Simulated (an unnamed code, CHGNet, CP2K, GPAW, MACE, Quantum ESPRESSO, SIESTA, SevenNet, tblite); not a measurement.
# BeSe(110)/BP(110) interface (50 atoms) in CP2K

How do the settings of CP2K change the result for BeSe(110)/BP(110) interface (50 atoms)? A plane-wave run serves as the yardstick.

Program: CP2K 2026.2. Level of theory: the method is named at each step. Results are calculated unless marked as measured.

## (1) Starting point

The cell holds 50 atoms: 9 Be, 9 Se, 16 B and 16 P. Its edges and angles: a = 6.294 Å, b = 8.901 Å, c = 13.071 Å, α = 90.0°, β = 90.0°, γ = 90.0°. Zinc-blende BeSe(110), 3 repeat layers, 3 surface cells, strained +0.00 and -0.00 %; zinc-blende BP(110), 4 layers, 4 cells, -1.93 and -1.93 %; outer planes 2.26 Å apart and 2.29 Å at the second interface of the periodic stack; not relaxed, displaced by a Gaussian of 0.02 Å. Then every atom was moved at random, 0.03 Å r.m.s. a Cartesian component. Regions: BeSe, 18 atoms (9 Be and 9 Se); BP, 32 atoms (16 B and 16 P). The structure's axis is c.

The yardstick, on the same geometry:

```
method                 : Kohn-Sham DFT, PBE, PAW, plane waves (unnamed code); cutoff 420 eV, Γ point, fermi-dirac smearing of 0.05 eV; PAW set soft_2
r.m.s. force component : 0.9533 eV/Å
longest force          : 3.837 eV/Å
pressure               : 2.134 GPa
SCF cycles             : 10
time                   : 3.9 s on 4 threads of Intel Xeon Platinum 8559C (Emerald Rapids), shared host
CPU time               : 11 s
```

## (2) PBE, DZVP-MOLOPT-SR, 600/50 Ry, diagonalisation

Method: Kohn-Sham DFT, PBE, GTH-PBE pseudopotentials, Gaussian and plane waves, DZVP-MOLOPT-SR-GTH, diagonalisation.

The input, input.inp:

```
&GLOBAL
  PROJECT cell
  RUN_TYPE ENERGY_FORCE
  PRINT_LEVEL LOW
&END GLOBAL
&FORCE_EVAL
  METHOD QS
  STRESS_TENSOR ANALYTICAL
  &DFT
    BASIS_SET_FILE_NAME BASIS_MOLOPT
    POTENTIAL_FILE_NAME GTH_POTENTIALS
    &MGRID
      CUTOFF 600
      REL_CUTOFF 50
      NGRIDS 5
    &END MGRID
    &QS
      EPS_DEFAULT 1.0E-12
    &END QS
    &SCF
      SCF_GUESS ATOMIC
      EPS_SCF 5.0E-06
      MAX_SCF 200
      ADDED_MOS 23
      &DIAGONALIZATION
        ALGORITHM STANDARD
      &END DIAGONALIZATION
      &SMEAR ON
        METHOD FERMI_DIRAC
        ELECTRONIC_TEMPERATURE [K] 580
      &END SMEAR
      &MIXING
        METHOD BROYDEN_MIXING
        ALPHA 0.15
        NBROYDEN 12
      &END MIXING
      &PRINT
        &RESTART OFF
        &END RESTART
      &END PRINT
    &END SCF
    &XC
      &XC_FUNCTIONAL PBE
      &END XC_FUNCTIONAL
    &END XC
    &PRINT
      &MULLIKEN ON
      &END MULLIKEN
      &HIRSHFELD ON
        SHAPE_FUNCTION DENSITY
      &END HIRSHFELD
      &MO ON
        EIGENVALUES T
        OCCUPATION_NUMBERS T
        MO_INDEX_RANGE 98 121
        &EACH
          QS_SCF 0
        &END EACH
        ADD_LAST NUMERIC
      &END MO
    &END PRINT
  &END DFT
  &SUBSYS
    &CELL
      A 6.29400 0.00000 0.00000
      B 0.00000 8.90100 0.00000
      C 0.00000 0.00000 13.07122
    &END CELL
    &TOPOLOGY
      COORD_FILE_NAME structure.xyz
      COORD_FILE_FORMAT XYZ
    &END TOPOLOGY
    &KIND Be
      BASIS_SET DZVP-MOLOPT-SR-GTH-q4
      POTENTIAL GTH-PBE-q4
    &END KIND
    &KIND Se
      BASIS_SET DZVP-MOLOPT-SR-GTH-q6
      POTENTIAL GTH-PBE-q6
    &END KIND
    &KIND B
      BASIS_SET DZVP-MOLOPT-SR-GTH-q3
      POTENTIAL GTH-PBE-q3
    &END KIND
    &KIND P
      BASIS_SET DZVP-MOLOPT-SR-GTH-q5
      POTENTIAL GTH-PBE-q5
    &END KIND
  &END SUBSYS
  &PRINT
    &FORCES ON
    &END FORCES
    &STRESS_TENSOR ON
    &END STRESS_TENSOR
  &END PRINT
&END FORCE_EVAL
```

The input, structure.xyz:

```xyz
50

Be 4.24046 5.92299 0.01176
Se 2.10333 5.16035 13.02429
Be 1.05443 5.92237 1.84343
Se 5.26676 5.15688 1.82304
Be 4.17494 5.93020 3.62583
Se 2.08999 5.19169 3.58949
Be 2.18641 3.01468 13.07109
Se 0.00151 2.21039 0.04993
Be 5.24158 3.00311 1.72802
Se 3.18948 2.18146 1.86513
Be 2.11063 3.01940 3.63903
Se 6.28519 2.20237 3.66582
Be 6.25189 0.06667 13.02390
Se 4.25009 8.18883 13.01580
Be 3.12176 8.87065 1.83154
Se 1.06004 8.12305 1.77507
Be 6.27298 8.86709 3.56034
Se 4.22397 8.12902 3.63040
B 6.13105 6.17738 5.89329
P 4.53357 0.60812 5.86310
B 4.57007 8.40050 7.49020
P 6.07742 7.32641 7.50066
B 6.06351 6.19465 9.20384
P 4.53155 0.63802 9.11430
B 4.55069 8.39053 10.75866
P 6.07661 7.28609 10.78493
B 3.02200 6.19590 5.87094
P 1.37555 0.58978 5.89721
B 1.41508 8.44206 7.50732
P 2.90833 7.34119 7.52392
B 3.01778 6.12798 9.18881
P 1.33905 0.65431 9.15378
B 1.44277 8.39720 10.83343
P 3.01552 7.31653 10.81016
B 6.08082 1.76071 5.83159
P 4.45452 5.03387 5.88153
B 4.53640 3.97261 7.44785
P 6.10619 2.81548 7.49347
B 6.14068 1.72902 9.12162
P 4.47510 5.04829 9.11940
B 4.49612 3.96602 10.78559
P 6.04696 2.81343 10.75722
B 2.91488 1.69057 5.89002
P 1.37763 5.04295 5.95290
B 1.35371 3.91119 7.56000
P 2.90575 2.81886 7.51216
B 2.94849 1.74638 9.11495
P 1.35692 5.09956 9.16515
B 1.35585 3.98008 10.80323
P 2.91658 2.87128 10.77278
```

Started as:

```
OMP_NUM_THREADS=2 cp2k.psmp -i input.inp > output.txt
```

Numbers of over 12 decimals in the logs are rounded to 6 here.

Output:

```text
CP2K| version string:                                       CP2K version 2026.2
 CP2K| Input file name                                                 input.inp
 GLOBAL| Basis set file name                                        BASIS_MOLOPT
 GLOBAL| Potential file name                                      GTH_POTENTIALS
 GLOBAL| Run type                                                   ENERGY_FORCE
 GLOBAL| Total number of message passing processes                             1
 GLOBAL| Number of threads for this process                                    2
 TOTAL NUMBERS AND MAXIMUM NUMBERS
  Total number of            - Atomic kinds:                                   4
                             - Atoms:                                         50
                             - Shell sets:                                    50
                             - Shells:                                       241
                             - Primitive Cartesian functions:                218
                             - Cartesian basis functions:                    628
                             - Spherical basis functions:                    587
  Maximum angular momentum of- Orbital basis functions:                        2
                             - Local part of the GTH pseudopotential:          6
                             - Non-local part of the GTH pseudopotential:      4
 SCF PARAMETERS         Density guess:                                    ATOMIC
                        max_scf:                                             200
                        eps_scf:                                        5.00E-06
                        added MOs                                        23    0
                        Mixing method:                            BROYDEN_MIXING
                                                charge density mixing in g-space
                        Smear method:                                FERMI_DIRAC
                        Electronic temperature [K]:                        580.0
                        Electronic temperature [a.u.]:                  1.84E-03
                        Accuracy threshold:                             1.00E-10
 Extrapolation method: initial_guess
 Number of electrons:                                                        218
 Number of occupied orbitals:                                                109
 Number of molecular orbitals:                                               132
 Number of orbital functions:                                                587
 Number of independent orbital functions:                                    587
 SCF WAVEFUNCTION OPTIMIZATION
  Step     Update method      Convergence         Total energy    Change
     1 NoMix/Diag. 0.15E+00     1.54583587      -372.8264688096 -3.73E+02
     2 Broy./Diag. 0.15E+00     0.13236396      -362.4825100112  1.03E+01
     3 Broy./Diag. 0.15E+00     0.51261290      -364.6987360064 -2.22E+00
     4 Broy./Diag. 0.15E+00     0.08666525      -365.2218699390 -5.23E-01
[...]
20 Broy./Diag. 0.15E+00     0.00000688      -367.4705926309 -1.16E-04
    21 Broy./Diag. 0.15E+00     0.00000449      -367.4706653332 -7.27E-05
  *** SCF run converged in    21 steps ***
  Electronic density on regular grids:       -217.9999999999        0.0000000001
  Core density on regular grids:              217.9999999996       -0.0000000004
  Total charge density on r-space grids:       -0.0000000003
  Total charge density g-space grids:          -0.0000000003
  Overlap energy of the core charge distribution:               3.54773e-07
  Self energy of the core charge distribution:               -663.567638
  Core Hamiltonian energy:                                    134.421569
  Hartree energy:                                             250.541991
  Exchange-correlation energy:                                -88.859377
  Electronic entropic energy:                                  -0.00721052
  Fermi energy:                                                 0.218805
  Total energy:                                              -367.470665
  Total energy (extrapolated to T->0):                       -367.467060
 MO| EIGENVALUES AND OCCUPATION NUMBERS
 MO|
 MO|  Index      Eigenvalue [a.u.]        Eigenvalue [eV]             Occupation
 MO|     98               0.150562               4.097002               2.000000
 MO|     99               0.152363               4.145997               2.000000
 MO|    100               0.157221               4.278198               2.000000
[...]
MO|    120               0.300500               8.177012               0.000000
 MO|    121               0.309315               8.416884               0.000000
 MO| Sum:                                                             218.000000
 MO| E(Fermi):            0.218805 a.u.          5.953982 eV
 !-----------------------------------------------------------------------------!
                     Mulliken Population Analysis
 #  Atom  Element  Kind  Atomic population                           Net charge
       1     Be       1          3.684633                              0.315367
       2     Se       2          6.170492                             -0.170492
       3     Be       1          3.732001                              0.267999
[...]
49     B        3          3.180644                             -0.180644
      50     P        4          4.896182                              0.103818
 # Total charge                            218.000000                  0.000000
 !-----------------------------------------------------------------------------!
 !-----------------------------------------------------------------------------!
                           Hirshfeld Charges
  #Atom  Element  Kind  Ref Charge     Population                    Net charge
      1       Be     1       4.000          3.898                         0.102
      2       Se     2       6.000          6.036                        -0.036
      3       Be     1       4.000          3.943                         0.057
[...]
49       B      3       3.000          3.041                        -0.041
     50       P      4       5.000          5.005                        -0.005
  Total Charge                                                           -0.000
 !-----------------------------------------------------------------------------!
 ENERGY| Total FORCE_EVAL ( QS ) energy [hartree]           -367.470724
 FORCES| Atomic forces [hartree/bohr]
 FORCES|   Atom     x               y               z               |f|
 FORCES|      1 -3.04037058E-03 -1.88022884E-04 -2.20418001E-02   2.22512956E-02
 FORCES|      2 -7.66385662E-03 -1.66000720E-03 -1.29039305E-02   1.50997267E-02
 FORCES|      3 -1.19662307E-02  6.05100201E-03 -1.30593607E-02   1.87176976E-02
[...]
FORCES|     49  7.28465463E-04 -2.05221442E-02 -2.39078090E-02   3.15162243E-02
 FORCES|     50  4.50827203E-03  1.48531471E-02  3.31576668E-02   3.66110825E-02
 FORCES| Sum     6.75874293E-04  1.06823419E-02 -2.46401297E-03
 FORCES| Total atomic force                                       1.09836512E-02
 STRESS| Analytical stress tensor [bar]
 STRESS|                        x                   y                   z
 STRESS|      x        9.55210733058E+04  -2.12905413272E+04  -1.12171702792E+03
 STRESS|      y       -2.12905413272E+04   1.60544243077E+04  -5.24783862698E+03
 STRESS|      z       -1.12171702792E+03  -5.24783862698E+03  -3.34730272014E+04
 STRESS| 1/3 Trace                                             2.60341568040E+04
```

Hardware: 2 threads of Intel Xeon Platinum 8559C (Emerald Rapids), shared host.

Banners, paths, timers and routine set-up lines are dropped from the logs unmarked, and long logs keep their key lines alone; longer cuts are marked.

Numbers from this run, and their distance from the reference:

| Item | Value |
| --- | --- |
| r.m.s. force component | 0.9767 eV/Å |
| r.m.s. difference of force components | 46.6 meV/Å |
| longest difference of force vectors | 186.3 meV/Å |
| force difference over r.m.s. force | 4.889 % |
| slope of forces against the reference's | 1.024 |
| correlation of force components | 0.9991 |
| pressure | 2.603 GPa |
| pressure difference | 0.469 GPa |

Length of the force difference by element (eV/Å):

```csv
element,atoms,mean,most
B,16,0.065,0.13
Be,9,0.10,0.19
P,16,0.066,0.14
Se,9,0.057,0.11
```

Local excerpt of 13 atoms (numbers count through the whole input) about P36, which bears the longest force; x, y, z are measured from there.

| atom | x | y | z | distance (Å) | bonds | Hirshfeld charge (e) | Fx | Fy | Fz (eV/Å) |
| --- | --- | --- | --- | --- | --- | --- | --- | --- | --- |
| P36 | 0.00 | 0.00 | 0.00 | 0.00 | 3 | -0.02 | 2.49 | 2.02 | -2.29 |
| B27 | -1.43 | 1.16 | -0.01 | 1.84 | 3 | -0.06 | -2.11 | -1.14 | 2.36 |
| B37 | 0.08 | -1.06 | 1.57 | 1.89 | 4 | -0.11 | -0.71 | -1.28 | 1.22 |
| B19 | 1.68 | 1.14 | 0.01 | 2.03 | 3 | -0.08 | -1.24 | -1.47 | 1.50 |
| Be5 | -0.28 | 0.90 | -2.26 | 2.44 | 3 | 0.08 | -0.01 | -0.55 | 0.82 |
| P44 | -3.08 | 0.01 | 0.07 | 3.08 | 4 | 0.09 | 0.88 | 1.68 | 0.53 |
| P46 | -1.55 | -2.22 | 1.63 | 3.16 | 4 | 0.10 | 1.21 | 0.39 | -1.10 |
| P38 | 1.65 | -2.22 | 1.61 | 3.20 | 4 | 0.13 | -1.20 | 1.16 | -0.85 |
| P44 | 3.22 | 0.01 | 0.07 | 3.22 | 4 | 0.09 | 0.88 | 1.68 | 0.53 |
| P30 | -1.55 | 2.31 | 1.64 | 3.23 | 4 | 0.12 | 1.78 | -0.67 | -0.55 |
| P40 | 0.02 | 0.01 | 3.24 | 3.24 | 4 | 0.09 | 2.37 | -0.51 | 0.42 |
| P22 | 1.62 | 2.29 | 1.62 | 3.24 | 4 | 0.10 | 1.80 | -0.81 | -0.08 |
| Se6 | -2.36 | 0.16 | -2.29 | 3.30 | 4 | 0.00 | 0.06 | 0.03 | -0.93 |

Forces lie 4.9 % from the reference's.

The forces add up to 0.56 eV/Å instead of zero, usually a sign of too coarse a grid.

## (3) PBE, TZVP-UZH, 600/50 Ry, diagonalisation

Method: Kohn-Sham DFT, PBE, GTH-PBE pseudopotentials, Gaussian and plane waves, TZVP-MOLOPT (UZH set), diagonalisation.

input.inp: that of step 2 with these lines changed.

```diff
@@ -9,4 +9,4 @@
   &DFT
-    BASIS_SET_FILE_NAME BASIS_MOLOPT
-    POTENTIAL_FILE_NAME GTH_POTENTIALS
+    BASIS_SET_FILE_NAME BASIS_MOLOPT_UZH
+    POTENTIAL_FILE_NAME POTENTIAL_UZH
     &MGRID
@@ -23,3 +23,3 @@
       MAX_SCF 200
-      ADDED_MOS 23
+      ADDED_MOS 22
       &DIAGONALIZATION
@@ -54,3 +54,3 @@
         OCCUPATION_NUMBERS T
-        MO_INDEX_RANGE 98 121
+        MO_INDEX_RANGE 89 112
         &EACH
@@ -68,12 +68,35 @@
     &END CELL
-    &TOPOLOGY
-      COORD_FILE_NAME structure.xyz
-      COORD_FILE_FORMAT XYZ
-    &END TOPOLOGY
+    &COORD
+      Be 4.24046 5.92299 0.01176
+      Se 2.10333 5.16035 13.02429
+      Be 1.05443 5.92237 1.84343
+      Se 5.26676 5.15688 1.82304
+      Be 4.17494 5.93020 3.62583
+      Se 2.08999 5.19169 3.58949
+      Be 2.18641 3.01468 13.07109
+      Se 0.00151 2.21039 0.04993
+      Be 5.24158 3.00311 1.72802
+      Se 3.18948 2.18146 1.86513
+      Be 2.11063 3.01940 3.63903
+      Se 6.28519 2.20237 3.66582
+      Be 6.25189 0.06667 13.02390
+      Se 4.25009 8.18883 13.01580
+      Be 3.12176 8.87065 1.83154
+      Se 1.06004 8.12305 1.77507
+      Be 6.27298 8.86709 3.56034
+      Se 4.22397 8.12902 3.63040
+      B 6.13105 6.17738 5.89329
+      P 4.53357 0.60812 5.86310
+[... 26 atom lines left out ...]
+      B 2.94849 1.74638 9.11495
+      P 1.35692 5.09956 9.16515
+      B 1.35585 3.98008 10.80323
+      P 2.91658 2.87128 10.77278
+    &END COORD
     &KIND Be
-      BASIS_SET DZVP-MOLOPT-SR-GTH-q4
-      POTENTIAL GTH-PBE-q4
+      BASIS_SET TZVP-MOLOPT-PBE-GTH-q2
+      POTENTIAL GTH-PBE-q2
     &END KIND
     &KIND Se
-      BASIS_SET DZVP-MOLOPT-SR-GTH-q6
+      BASIS_SET TZVP-MOLOPT-PBE-GTH-q6
       POTENTIAL GTH-PBE-q6
@@ -81,3 +104,3 @@
     &KIND B
-      BASIS_SET DZVP-MOLOPT-SR-GTH-q3
+      BASIS_SET TZVP-MOLOPT-PBE-GTH-q3
       POTENTIAL GTH-PBE-q3
@@ -85,3 +108,3 @@
     &KIND P
-      BASIS_SET DZVP-MOLOPT-SR-GTH-q5
+      BASIS_SET TZVP-MOLOPT-PBE-GTH-q5
       POTENTIAL GTH-PBE-q5
```

Started as:

```
OMP_NUM_THREADS=1 mpirun -np 4 cp2k.psmp -i input.inp > output.txt
```

Output:

```text
CP2K| version string:                                       CP2K version 2026.2
 CP2K| Input file name                                                 input.inp
 GLOBAL| Basis set file name                                    BASIS_MOLOPT_UZH
 GLOBAL| Potential file name                                       POTENTIAL_UZH
[... lines left out ...]
 Number of electrons:                                                        200
[... lines left out ...]
  Step     Update method    Convergence         Total energy    Change
[... lines left out ...]
  *** SCF run converged in    21 steps ***
[... lines left out ...]
  Fermi energy:                                                 0.208817
  Total energy:                                              -245.615328
  Total energy (extrapolated to T->0):                       -245.611793
[... lines left out ...]
 MO| E(Fermi):            0.208817 a.u.          5.682193 eV
[... lines left out ...]
 ENERGY| Total FORCE_EVAL ( QS ) energy [hartree]           -245.615388
[... lines left out ...]
 FORCES|      1 -3.82135600E-03 -2.79875002E-03 -2.06830632E-02   2.12185029E-02
 FORCES|      2 -7.49081042E-03 -2.88688509E-03 -1.35708750E-02   1.57675298E-02
 FORCES|      3 -1.15474683E-02  4.06000378E-03 -1.14309165E-02   1.67479403E-02
[...]
FORCES|     49  9.31825437E-04 -2.07222474E-02 -2.40552815E-02   3.17637593E-02
 FORCES|     50  4.54054562E-03  1.51627114E-02  3.16613942E-02   3.53972916E-02
 FORCES| Sum     9.50087678E-06 -3.28716682E-06  7.91428389E-06
 FORCES| Total atomic force                                       1.27948433E-05
 STRESS| Analytical stress tensor [bar]
 STRESS|                        x                   y                   z
 STRESS|      x        8.91784211140E+04  -2.10054055269E+04  -9.76327467651E+02
 STRESS|      y       -2.10054055269E+04   1.19389416794E+04  -5.20323939055E+03
 STRESS|      z       -9.76327467651E+02  -5.20323939055E+03  -3.69689887569E+04
 STRESS| 1/3 Trace                                             2.13827913455E+04
```

Numbers from this run, and their distance from the reference:

```
r.m.s. force component                  : 0.9683 eV/Å
r.m.s. difference of force components   : 43.39 meV/Å
longest difference of force vectors     : 165.6 meV/Å
force difference over r.m.s. force      : 4.552 %
slope of forces against the reference's : 1.015
correlation of force components         : 0.9991
pressure                                : 2.138 GPa
pressure difference                     : 0.0039 GPa
```

Against the first run (4.9 %), the force difference from the reference is 4.6 %, with 751 basis functions against 587; this set comes with other potentials too, so the change isn't the basis's alone.

(Continued in part 2 of 4.)

[Also dropped from logs without a mark: logging warnings of Python, and SIESTA's first energy breakdown and zero terms.]

[Logs are printed without paths, hosts, clocks, repeated set-up lines and the standing remarks that a program may print on its own settings, such as how far it seeks lower states.]

[Hosts, paths, dates, database ids (printed as entryN), source tags and the programs' standing remarks are cut or masked in the printed files.]

[This study's Quantum ESPRESSO runs used version 7.5.]
